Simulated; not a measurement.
**Quasiparticle gap of ZnCdTeSe (zincblende [001] superlattice) (Pmm2)**

Aim: the quasiparticle gap of ZnCdTeSe (zincblende [001] superlattice) (Pmm2), starting from LDA.

Main program and level: unnamed code; LDA, then G0W0 on it, plane waves, PAW.

The structure was built from a prototype and need not be the compound's stable phase.

**1. The structure**

The structure is orthorhombic, space group Pmm2 (No. 25). Conventional cell: a = 4.207 Å, b = 4.255 Å, c = 6.018 Å, α = 90.00°, β = 90.00°, γ = 90.00°. Cd has 2 Se at 2.61 Å and 2 Te at 2.74 Å nearest. Se has 2 Zn at 2.46 Å and 2 Cd at 2.61 Å nearest. Zn has 2 Se at 2.46 Å and 2 Te at 2.58 Å nearest. Nearest to Te lie 2 Zn at 2.58 Å and 2 Cd at 2.74 Å. It derives from CdSe. Farther neighbours and most contacts between anions are not listed.

The structure was relaxed with LDA. The runs that relaxed it are not among those shown. Spin-orbit coupling is left out unless a step names it. The default PAW set here is soft_2. Its files were made with PBE.

**2. The LDA band structure**

Levels along a band path and on the mesh show where this functional puts the band edges.

This step: DFT, LDA, plane waves, PAW.

input.yaml reads:

```yaml
crystal:
  lattice:
    - [4.2553829614, 0.0, 0.0]
    - [0.0, 4.2068412928, 0.0]
    - [0.0, 0.0, 6.0177890768]
  atoms:
    - { symbol: Cd, position: [0.0, 0.0, 0.1438951984] }
    - { symbol: Se, position: [0.5, 0.0, 0.3947732569] }
    - { symbol: Zn, position: [0.5, 0.5, 0.6081278725] }
    - { symbol: Te, position: [0.0, 0.5, 0.8515535116] }
kpoints:
  mp_grid: { grid: [6, 6, 4] }
  band_path:
    path:
      - [[0.0, 0.0, 0.0], [0.5, 0.0, 0.0], [0.5, 0.5, 0.0], [0.0, 0.5, 0.0], [0.0, 0.0, 0.0], [0.0, 0.0, 0.5], [0.5, 0.0, 0.5], [0.5, 0.5, 0.5], [0.0, 0.5, 0.5], [0.0, 0.0, 0.5]]
      - [[0.5, 0.0, 0.0], [0.5, 0.0, 0.5]]
      - [[0.0, 0.5, 0.0], [0.0, 0.5, 0.5]]
      - [[0.5, 0.5, 0.0], [0.5, 0.5, 0.5]]
    npoints: 10
hamiltonian:
  xc: lda
scf:
  occupations: { method: fermi_dirac, width: 0.02 }
  n_extra_bands: 5
output:
  eigenvalues: true
  write_density: true
  write_potential: true
  elf: true
  volumetric_format: npy
```

Launch:

```console
> dft run input.yaml --threads 3 --pin off --max-ram 92160MiB --backend cuda --events-out ev --progress --plain --runs-dir out --devices 1 --max-vram 13GiB
```

Numbers of over 12 decimals in the logs are rounded to 6 here.

What it wrote:

```text
scf.n_extra_bands = 5 over 32 filled bands (N_el = 64.0): the run solves 37 bands
GPUs: using 1 of 1 available (devices: 1).
Engine: dft, x86_64-unknown-linux-gnu
Pseudopotentials: kind: paw
Pseudopotential: Cd, paw, valence charge 20, recommended cutoff 420 eV (normal), Cd.paw
Pseudopotential: Se, paw, valence charge 16, recommended cutoff 420 eV (normal), Se.paw
Pseudopotential: Zn, paw, valence charge 12, recommended cutoff 420 eV (normal), Zn.paw
Pseudopotential: Te, paw, valence charge 16, recommended cutoff 420 eV (normal), Te.paw
Functional definition: SPW92
  exchange = slater_x
  correlation = pw_c
device memory: the entry about to start is reckoned to put 3.0 GiB on a device that reports 38.4 GiB free (of which the cap on the GPU budget leaves the run 13.0 GiB)
GPU FFT provider: cuFFT
GPU libraries: cuBLAS 13.8.2, cuFFT 12.4.0, cuSOLVER 12.3.4
Crystal: 4 atoms, lattice volume = 107.729 Å³
Basis set: ecut = 420 eV, 2113 PW (Γ)
Bands: 37, of which v1, the nominal top of the filled ones, is band 32 counted from 1 (31 counted from 0)
Symmetry: 4 space group operations
Space group: Pmm2 (ITA 25), of the structure as read, at distance tolerance 4.8e-5 Å
k-points: 48 of 144 (time reversal used)
Non-local potential: Cd, projectors of the file, l = 0: 3, l = 1: 2, l = 2: 2, l = 3: 1
Non-local potential: Se, projectors of the file, l = 0: 2, l = 1: 2, l = 2: 3, l = 3: 1
Non-local potential: Zn, projectors of the file, l = 0: 2, l = 1: 2, l = 2: 3, l = 3: 1
Non-local potential: Te, projectors of the file, l = 0: 2, l = 1: 2, l = 2: 2, l = 3: 2
PAW form: soft (Blöchl's): semilocal exchange-correlation on the pseudo side does not see the compensation charge
PAW frozen core: Cd, regenerated for the run's functional, and the local potential with it (the file was generated under x = pbe(κ = 0.804, μ = 0.219515), c = pbe(β = 0.066725))
PAW frozen core: Se, regenerated for the run's functional, and the local potential with it (the file was generated under x = pbe(κ = 0.804, μ = 0.219515), c = pbe(β = 0.066725))
PAW frozen core: Zn, regenerated for the run's functional, and the local potential with it (the file was generated under x = pbe(κ = 0.804, μ = 0.219515), c = pbe(β = 0.066725))
PAW frozen core: Te, regenerated for the run's functional, and the local potential with it (the file was generated under x = pbe(κ = 0.804, μ = 0.219515), c = pbe(β = 0.066725))
PAW one-centre angular grid: Cd, 590 points (default); XC on 64 Gauss nodes
PAW one-centre angular grid: Se, 590 points (default); XC on 64 Gauss nodes
PAW one-centre angular grid: Zn, 590 points (default); XC on 64 Gauss nodes
PAW one-centre angular grid: Te, 590 points (default); XC on 64 Gauss nodes
Initial density: superposition of atomic densities (neutral atoms: chi_scale 0, normalization atom), corrected by the library's trained network
Initial wavefunctions: pseudopotential atomic-orbital guess
GPU buffer pool allocated for 40500 grid points (all kernels)
GPU transforms: local potential and band sums: pruned to the plane-wave sphere, on 30×30×45
Functional: x = slater, c = lda
SCF iter   1: F=—  HF=-23576.453450 eV  |F-HF|=—  |Δ(HF+E_count)|=         —  Δρ=6.01e-3  dr2=2.58e-2  ethr=1.77e-3  ⟨swp⟩=6.9  Hψ=7016  notcnv=0
preconditioner: auto → Resta (q_TF=auto, 2.501 Å⁻¹)  ε∞=5.1  [insulator: Δε(μ)=0.453 eV  Ē_g=10.571 eV  σ=0.020 eV  W_gap=1.00  n_scr=28 (ndim 8)  ℏωp=21.5 eV  f_vac=0.140  D(μ)=0.00/eV (n_scr^D=0)  ε∞_Penn≈5.1]
SCF iter   2: F=—  HF=-23576.445602 eV  |F-HF|=—  |Δ(HF+E_count)|=   7.85e-3  Δρ=2.57e-3  dr2=5.16e-3  ethr=4.04e-5  ⟨swp⟩=2.1  Hψ=3191  notcnv=0  defer=24
SCF iter   3: F=—  HF=-23576.445058 eV  |F-HF|=—  |Δ(HF+E_count)|=   5.44e-4  Δρ=1.10e-3  dr2=8.50e-4  ethr=8.06e-6  ⟨swp⟩=2.0  Hψ=2503  notcnv=0  defer=24
SCF iter   4: F=—  HF=-23576.445263 eV  |F-HF|=—  |Δ(HF+E_count)|=   2.05e-4  Δρ=5.01e-4  dr2=2.11e-4  ethr=1.33e-6  ⟨swp⟩=2.0  Hψ=2360  notcnv=0  defer=24
SCF iter   5: F=—  HF=-23576.445034 eV  |F-HF|=—  |Δ(HF+E_count)|=   2.29e-4  Δρ=1.28e-4  dr2=2.42e-5  ethr=3.30e-7  ⟨swp⟩=2.0  Hψ=2261  notcnv=0  defer=24
SCF iter   6: F=—  HF=-23576.445843 eV  |F-HF|=—  |Δ(HF+E_count)|=   8.09e-4  Δρ=4.68e-5  dr2=3.21e-6  ethr=3.78e-8  ⟨swp⟩=3.0  Hψ=3130  notcnv=0  defer=24
SCF iter   7: F=—  HF=-23576.445844 eV  |F-HF|=—  |Δ(HF+E_count)|=   1.02e-6  Δρ=1.39e-5  dr2=3.28e-7  ethr=5.02e-9  ⟨swp⟩=2.0  Hψ=3086  notcnv=0  defer=24
SCF iter   8: F=-23576.445844 eV  HF=-23576.445844 eV  |F-HF|=5.28e-9  |Δ(HF+E_count)|=   1.40e-8  Δρ=5.46e-6  dr2=4.54e-8  ethr=1.56e-10  ⟨swp⟩=5.6  Hψ=5469  notcnv=0
SCF 1 converged in 8 iterations: F = -23576.445844 eV  dr2 = 4.54e-8
  greatest PAW one-centre occupation: 1.000 electrons in one spin orbital (limit 2), on the Cd atom at site 0 (counted from 0), in its partial waves of l = 0
device memory: the entry about to start is reckoned to put 1.8 GiB on a device that reports 34.9 GiB free (of which the cap on the GPU budget leaves the run 13.0 GiB)
NSCF: frozen V_eff on 124 k-points
SCF converged after 8 iterations
Free energy (F): -23576.445844 eV
Harris-Foulkes:  -23576.445844 eV  (|F-HF|=5.28e-9)
Internal energy: -23576.445844 eV  (E = F + TS)
E sigma→0 (E₀):  -23576.445844 eV
Entropy (-TS):   -0.000000 eV (-0.000 meV/atom)
Fermi energy:    8.035307 eV
--- Per-component energies (eV) ---
  E_band       = -1152.576059
  E_kinetic    = 939.457215
  E_local      = -9643.105519  (includes V_loc(G=0)·N_el)
  E_nonlocal   = -236.308601
  E_hartree    = 4687.680619
  E_xc         = -539.096465
  E_vxc        = -479.119376  (∫ρ·V_xc dr)
  E_paw        = -12040.915292  (= ΣΔE_a)
  E_vpaw       = -1108.868554  (= ΣTr[D̂ρ^β])
  E_aug_tail   = -0.001111  (compensation charges beyond the density's cutoff)
  E_ewald      = -6749.376423
  E_core_change = 5.219734  (= ΣΔE_core)
  E_smearing   = -0.000000  (= −TS)
  E_closure    = -0.000000  (closes the sum)
  Σ components = -23576.445844   (vs F -23576.445844, Δ=0.00e0)
--- Band table (eV; the first three rows and the last of 48) ---
  k-point 0: bands = [... 28 lower, 5.3218, 7.4487, 7.6208, 7.7962, 8.2728, 10.2537, 10.5541, 12.6508, ... 1 higher]
  k-point 1: bands = [... 28 lower, 5.5540, 6.1421, 7.1962, 7.4385, 9.5771, 10.3859, 10.8893, 12.0447, ... 1 higher]
  k-point 2: bands = [... 28 lower, 5.7046, 5.9731, 6.6114, 7.0352, 10.4374, 10.6898, 11.1362, 11.6166, ... 1 higher]
  k-point 47: bands = [... 28 lower, 4.7488, 4.8442, 4.9823, 5.0859, 12.2269, 12.2623, 12.4679, 12.7771, ... 1 higher]
```

Wall time 7 s (1 × NVIDIA H100 80GB HBM3 (shared by 6 runs) with 3 threads of AMD EPYC 7R13 (Zen 3), shared host); peak memory 1 GiB; 12 s of CPU time.

In the SCF lines HF is the Harris–Foulkes energy and dr2 the Hartree energy of the density residual, in eV; the loop may stop once dr2 is under the threshold and the program's other checks hold. Hψ counts applications of the Hamiltonian.

Numbers from this step:

```
filled bands         : 32
gap                  : 0.4766 eV
valence top at       : Γ
conduction bottom at : Γ
least direct gap     : 0.4766 eV
```

Over mesh and path the gap is 0.477 eV, direct, at k = Γ.

The electronic bands at the labelled points (eV, zero at the top of the highest nominally filled band):

| point | band 29 | band 30 | band 31 | band 32 | band 33 | band 34 | band 35 | band 36 |
| --- | --- | --- | --- | --- | --- | --- | --- | --- |
| Γ | -2.47 | -0.35 | -0.18 | 0.00 | 0.48 | 2.46 | 2.76 | 4.85 |
| halfway | -2.47 | -2.21 | -1.14 | -0.15 | 1.94 | 3.23 | 4.56 | 4.66 |
| X | -2.90 | -2.59 | -1.79 | -0.41 | 2.59 | 3.99 | 4.84 | 5.05 |
| halfway | -2.65 | -2.63 | -2.41 | -1.60 | 3.16 | 3.22 | 3.66 | 3.88 |
| S | -2.62 | -2.46 | -2.25 | -2.10 | 2.22 | 2.38 | 2.42 | 2.95 |
| halfway | -2.74 | -2.33 | -2.16 | -2.06 | 3.11 | 3.20 | 3.63 | 3.98 |
| Y | -2.92 | -2.50 | -1.40 | -0.93 | 3.26 | 3.26 | 4.93 | 4.94 |
| halfway | -2.28 | -2.09 | -1.08 | -0.39 | 2.21 | 2.73 | 4.32 | 5.11 |
| Γ | -2.47 | -0.35 | -0.18 | 0.00 | 0.48 | 2.46 | 2.76 | 4.85 |
| halfway | -2.24 | -1.65 | -0.60 | -0.36 | 1.78 | 2.59 | 3.09 | 4.25 |
| Z | -2.09 | -1.82 | -1.18 | -0.76 | 2.64 | 2.89 | 3.34 | 3.82 |
| halfway | -1.94 | -1.57 | -1.34 | -0.55 | 2.22 | 3.12 | 4.60 | 4.83 |
| U | -1.78 | -1.16 | -1.06 | -0.32 | 1.27 | 2.35 | 5.07 | 5.43 |
| halfway | -3.05 | -2.17 | -1.68 | -1.61 | 3.02 | 3.68 | 4.57 | 4.69 |
| R | -3.05 | -2.95 | -2.81 | -2.71 | 4.43 | 4.47 | 4.67 | 4.98 |
| halfway | -2.76 | -2.54 | -1.74 | -1.57 | 2.94 | 3.74 | 4.59 | 4.77 |
| T | -1.35 | -1.17 | -1.00 | -0.90 | 1.38 | 2.05 | 5.19 | 5.33 |
| halfway | -1.66 | -1.61 | -1.24 | -1.04 | 2.48 | 2.80 | 4.62 | 5.00 |
| Z | -2.09 | -1.82 | -1.18 | -0.76 | 2.64 | 2.89 | 3.34 | 3.82 |
| jump to X | -2.90 | -2.59 | -1.79 | -0.41 | 2.59 | 3.99 | 4.84 | 5.05 |
| halfway | -1.91 | -1.90 | -1.79 | -0.37 | 2.00 | 3.15 | 4.86 | 5.16 |
| U | -1.78 | -1.16 | -1.06 | -0.32 | 1.27 | 2.35 | 5.07 | 5.43 |
| jump to Y | -2.92 | -2.50 | -1.40 | -0.93 | 3.26 | 3.26 | 4.93 | 4.94 |
| halfway | -2.02 | -1.74 | -1.38 | -0.92 | 2.31 | 2.73 | 4.81 | 5.23 |
| T | -1.35 | -1.17 | -1.00 | -0.90 | 1.38 | 2.05 | 5.19 | 5.33 |
| jump to S | -2.62 | -2.46 | -2.25 | -2.10 | 2.22 | 2.38 | 2.42 | 2.95 |

ELF in the ca plane at fractional y = 0.000, with atoms of Cd and Se within 0.2 Å of it. It is the smooth field of the valence electrons, not physical close to the nuclei.

Ten even steps from '_' (0.01) to '@' (0.86), each cell a mean:
```
==**%%##++::....____________....::
--==++==--::--==--..__________..::
::::::::::++######++::________....
....::--**@@@@%%%%##==..________..
__..--**%%%%****%%%%**::__________
__..==##@@##::::##@@##--__________
__..==##@@%%====##%%##--__________
....::++%%@@%%%%%%%%**::__________
::::::::==##%%%%##**--__________..
::--==--::--++**++--..________....
--++##**==::::::..__________....::
==##@@%%++::....____________....::
```
Columns run along c (6.0 Å), rows up along a (4.3 Å). Atoms in or near the plane, at fractional coordinates: Cd at (0.14, 0.00), Se at (0.39, 0.50).

Electrostatic potential energy in the ca plane at fractional y = 0.000, with atoms of Cd and Se within 0.2 Å of it. With pseudopotentials it is smooth inside the atoms' cores, unlike the true potential.

Values in eV, 7 rows by 16 columns, each cell a mean:
```
 -8 -17 -19 -17 -10   4  10  11  12  12  13  12  12  12  11   6
  6   0  -3  -1   3   3   2   5   9  11  12  12  12  12  12  10
 11  11  10   7  -4  -9  -7  -9  -6   7  11  12  12  12  12  12
 12  12  11   6 -10  -5   1  -3 -10   4  11  12  12  12  12  12
 11   9   8   7   0  -8  -8  -8  -1   9  12  12  12  12  12  12
  2  -7 -10  -7   0   6   7   9  11  12  12  12  12  12  11   9
-11 -19 -19 -19 -12   3  10  12  12  12  13  12  12  12  10   5
```
Columns run along c (6.0 Å; values clipped at the 3rd and 97th percentile), rows up along a (4.3 Å). Atoms in or near the plane, at fractional coordinates: Cd at (0.14, 0.00), Se at (0.39, 0.50).

[end of part 1 of 2]

[Paths, hosts, dates, memory and timing lines, banners, echoed tables and standing remarks are left out of the program output.]

[Logs are printed without paths, hosts, clocks, repeated set-up lines and the standing remarks that a program may print on its own settings, such as how far it seeks lower states.]

[Runs of the session that timed out or met a known fault of the program may be left out.]

[Cells called generated may have been cut or substituted from an entry of the Crystallography Open Database or the Materials Project.]

[Hosts, paths, dates, database ids (printed as entryN), source tags and the programs' standing remarks are cut or masked in the printed files.]

[Where an RPA ε∞ is given, it is that of the G0W0 mesh and is not shown converged in it. Names of k-points follow the symmetry that the program found, which can be lower than the space group named. Band edges on a path are those of the sampled points; other points can move an edge, and change direct to indirect where valleys lie close.]

[Hybrid gaps are those of their k-mesh and are not shown converged in it.]
